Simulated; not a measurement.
# From PBE to G0W0: ZrSe2 (1T monolayer), part 2 of 2

Wanted: the fundamental gap of ZrSe2 (1T monolayer) with a many-body correction, and what it costs.

PBE, then G0W0 on it, plane waves, PAW. Known limits of the many-body steps: not at the basis limit; coarse mesh for a sheet; no spin-orbit coupling.

So far. Step 2 (Bands along the symmetry lines): The gap is indirect, with the least direct gap 0.69 eV higher. Step 3 (The quasiparticle correction): The gap on the mesh goes from 0.40 eV to 1.20 eV, a correction of +0.80 eV. Between the two edge states, bare exchange in place of the xc potential would open the gap by 6.25 eV, and correlation takes back 5.45 eV.

### 3. The quasiparticle correction (continued)

Level of this step: G0W0 on PBE, plane waves, PAW; PAW set soft_1.

Limits: finite bands, cutoff and mesh; coarse mesh for a sheet; no spin-orbit coupling. v1 is the top filled band, c1 the lowest empty one. The levels before and after the correction (eV, zero at the valence-band top of each column):

|  | conduction bottom | valence top |
| --- | --- | --- |
| Kohn-Sham | 0.40 | 0.00 |
| G0W0 | 1.20 | 0.00 |

|  | level | occupation | energy (eV) |
| --- | --- | --- | --- |
| Kohn-Sham | Γ v2-v1 | 2 | 0.000 |
| Kohn-Sham | Γ c1-c2 | 0 | 1.091 |
| Kohn-Sham | (0 -0.5 0) v2 | 2 | -1.556 |
| Kohn-Sham | (0 -0.5 0) v1 | 2 | -1.060 |
| Kohn-Sham | (0 -0.5 0) c1 | 0 | 0.400 |
| Kohn-Sham | (0 -0.5 0) c2 | 0 | 2.622 |
| G0W0 | Γ v2-v1 | 2 | 0.000 |
| G0W0 | Γ c1-c2 | 0 | 2.008 |
| G0W0 | (0 -0.5 0) v2 | 2 | -1.676 |
| G0W0 | (0 -0.5 0) v1 | 2 | -1.150 |
| G0W0 | (0 -0.5 0) c1 | 0 | 1.203 |
| G0W0 | (0 -0.5 0) c2 | 0 | 3.617 |

How the two edges are built up, in eV (the quasiparticle level is the starting level plus Σx plus Σc less Vxc):

| run | edge | start | Σx | Σc | Vxc | Z | QP |
| --- | --- | --- | --- | --- | --- | --- | --- |
| G0W0 | valence top | -5.54 | -17.44 | 1.41 | -15.68 | 0.69 | -5.88 |
| G0W0 | conduction bottom | -5.14 | -10.14 | -4.04 | -14.64 | 0.68 | -4.68 |

### 4. Spin-orbit coupling

The many-body steps leave out spin-orbit coupling, so its effect is taken from a two-component run, with twice the bands.

This step: DFT, PBE with spin-orbit coupling, plane waves, PAW; PAW set soft_1.

Contents of input.yaml:

```yaml
crystal:
  lattice:
    - [3.7636577086, 0.0, 0.0]
    - [-1.8818288543, 3.2594231868, 0.0]
    - [0.0, 0.0, 29.6]
  atoms:
    - { symbol: Zr, position: [0.0, 0.0, 0.5] }
    - { symbol: Se, position: [0.3333333333, 0.6666666667, 0.5536515702] }
    - { symbol: Se, position: [0.6666666667, 0.3333333333, 0.4463484298] }
  periodic: [true, true, false]
kpoints:
  mp_grid: { grid: [6, 6, 1] }
  band_path:
    path: [[0.0, 0.0, 0.0], [0.5, 0.0, 0.0], [0.3333333333, 0.3333333333, 0.0]]
    npoints: 1
hamiltonian:
  xc: pbe
  pseudopotentials: { kind: paw_fr, paw: { folder: soft_1 } }
scf:
  occupations: { method: fermi_dirac, width: 0.02 }
  n_extra_bands: 10
magnetization:
  noncollinear: true
  spin_orbit: true
output:
  eigenvalues: true
  write_density: true
  write_potential: true
  elf: true
  volumetric_format: npy
```

Run with:

```console
$ dft run input.yaml --threads 8 --pin off --max-ram 17510MiB --backend cpu --events-out ev --progress --plain --runs-dir out
```

Numbers of over 12 decimals in the logs are rounded to 6 here.

What it wrote:

```text
[...]
non-collinear run that drives no moment, with spin-orbit: no starting moment large enough to seed its density (crystal.atoms[].spin), no starting occupations that ask for one, no magnetisation constraint and no magnetic field, so the semilocal B_xc is pinned to zero
Crystal: 3 atoms, lattice volume = 363.114 Å³
Basis set: ecut = 420 eV, 7131 PW (Γ)
Bands: 54, of which v1, the nominal top of the filled ones, is band 44 counted from 1 (43 counted from 0)
Symmetry: 12 space group operations + 12 with time reversal
[...]
k-points: 7 of 36
Projection manifold: j_resolved (fully-relativistic pseudo-atomic orbitals)
[...]
SCF iter   1: F=—  HF=-15127.766475 eV  |F-HF|=—  |Δ(HF+E_count)|=         —  Δρ=1.76e-2  dr2=1.74e0  dr2_m=0.00e0 (ungated)  ethr=3.10e-3  |M|=0.00e0 ∫|m|=0.00e0 μB  |m|>n=0.0e0 m-floor=0.0e0 τ_xc=0.0e0  β_m=0.30  ⟨swp⟩=14.4  Hψ=1174  notcnv=0
[...]
spin=Noncollinear: Resta preconditioning applied to the charge; magnetization (m_x, m_y, m_z) channels mix plain (no charge-response kernel on spin).
SCF iter   2: F=—  HF=-15127.365821 eV  |F-HF|=—  |Δ(HF+E_count)|=   4.01e-1  Δρ=9.89e-3  dr2=4.65e-1  dr2_m=0.00e0 (ungated)  ethr=3.10e-3  |M|=0.00e0 ∫|m|=0.00e0 μB  |m|>n=0.0e0 m-floor=0.0e0 τ_xc=0.0e0  β_m=0.43  ⟨swp⟩=3.6  Hψ=354  notcnv=0  defer=30
[...]
SCF iter   9: F=-15127.264614 eV  HF=-15127.264614 eV  |F-HF|=4.52e-9  |Δ(HF+E_count)|=   5.67e-8  Δρ=1.94e-6  dr2=1.11e-8  dr2_m=0.00e0 (ungated)  ethr=2.27e-10  |M|=0.00e0 ∫|m|=0.00e0 μB  |m|>n=0.0e0 m-floor=0.0e0 τ_xc=0.0e0  ⟨swp⟩=17.7  Hψ=939  notcnv=0
SCF 1 converged in 9 iterations: F = -15127.264614 eV  dr2 = 1.11e-8
[...]
SCF converged after 9 iterations
Magnetization: |M| = 0.0000 μB,  M = (+0.0000, +0.0000, +0.0000) μB
Absolute magnetization: 0.0000 μB (∫|m|)
  site 0: m = (+0.0000, +0.0000, +0.0000) μB, |m| = 0.0000 μB  (R = 1.11 Å)
  site 1: m = (+0.0000, +0.0000, +0.0000) μB, |m| = 0.0000 μB  (R = 1.11 Å)
  site 2: m = (+0.0000, +0.0000, +0.0000) μB, |m| = 0.0000 μB  (R = 1.11 Å)
Free energy (F): -15127.264614 eV
[...]
Internal energy: -15127.264554 eV  (E = F + TS)
E sigma→0 (E₀):  -15127.264584 eV
Entropy (-TS):   -0.000060 eV (-0.020 meV/atom)
Fermi energy:    -5.266886 eV
[...]
--- Band table (eV; the first three rows and the last of 7) ---
  k-point 0: bands = [... 40 lower, -5.6653, -5.6653, -5.3782, -5.3782, -4.4483, -4.4483, -4.4400, -4.4400, ... 6 higher]
  k-point 1: bands = [... 40 lower, -6.3714, -6.3714, -6.1402, -6.1402, -4.4986, -4.4986, -3.6879, -3.6879, ... 6 higher]
  k-point 2: bands = [... 40 lower, -6.8218, -6.8218, -6.5475, -6.5475, -4.9487, -4.9487, -3.1008, -3.1008, ... 6 higher]
  k-point 6: bands = [... 40 lower, -7.7123, -7.7123, -7.5426, -7.5426, -3.6629, -3.6629, -3.1710, -3.1710, ... 6 higher]
```

Wall time 7.9 s (8 threads of Arm Neoverse V1, shared host); peak memory 1.8 GiB.

This step gave:

| Property | Result |
| --- | --- |
| gap | 0.2447 eV |
| valence top at | Γ |
| conduction bottom at | M |
| least direct gap | 0.9299 eV |
| cell height | 29.60 Å |
| thickness between outer atoms | 3.176 Å |
| ionisation potential (top face) | 5.378 eV |
| electron affinity (top face) | 5.134 eV |

The gap stands −0.16 eV against PBE.

With spin-orbit coupling the PBE gap goes from 0.400 eV to 0.245 eV, a change of −0.155 eV, read at the same corners and edge points and on the mesh. Added to the G0W0 gap, 1.203 eV, it gives 1.047 eV.

### 5. Outcome

```
PBE gap                    : 0.40 eV, indirect
G0W0 gap on the mesh       : 1.20 eV, from k = Γ to k = (0.000, -0.500, 0.000)
with the spin-orbit change : 1.05 eV
GW settings                : 6×6×1 mesh, 535 empty bands, screening to 75 eV, PAW set soft_1 files
known limits               : not at the basis limit; coarse mesh for a sheet
```

What this shows: The correction moves the gap on the mesh from 0.40 eV to 1.20 eV (+0.80 eV): the valence edge shifts by −0.34 eV and the conduction edge by +0.46 eV on the run's own scale; in a sheet such absolute shifts are far from their band limit. Z is 0.69 and 0.68 at the edges. The GW step took 2.3 min, about 78 times the 1.8 s of the PBE step. The run is at finite bands, cutoff and mesh; with a second rung (238 bands and 41 eV gave 1.11 eV, 557 bands and 75 eV 1.20 eV), a line in one over the bands estimates the limit at 1.27 eV on this mesh. The mesh in the plane is coarse for a sheet; gap and any exciton binding can still move on denser ones.

[Paths, hosts, dates, memory and timing lines, banners, echoed tables and standing remarks are left out of the program output.]

[Logs are printed without paths, hosts, clocks, repeated set-up lines and the standing remarks that a program may print on its own settings, such as how far it seeks lower states.]

[Runs of the session that timed out or met a known fault of the program may be left out.]

[Cells called generated may have been cut or substituted from an entry of the Crystallography Open Database or the Materials Project.]

[Hosts, paths, dates, database ids (printed as entryN), source tags and the programs' standing remarks are cut or masked in the printed files.]
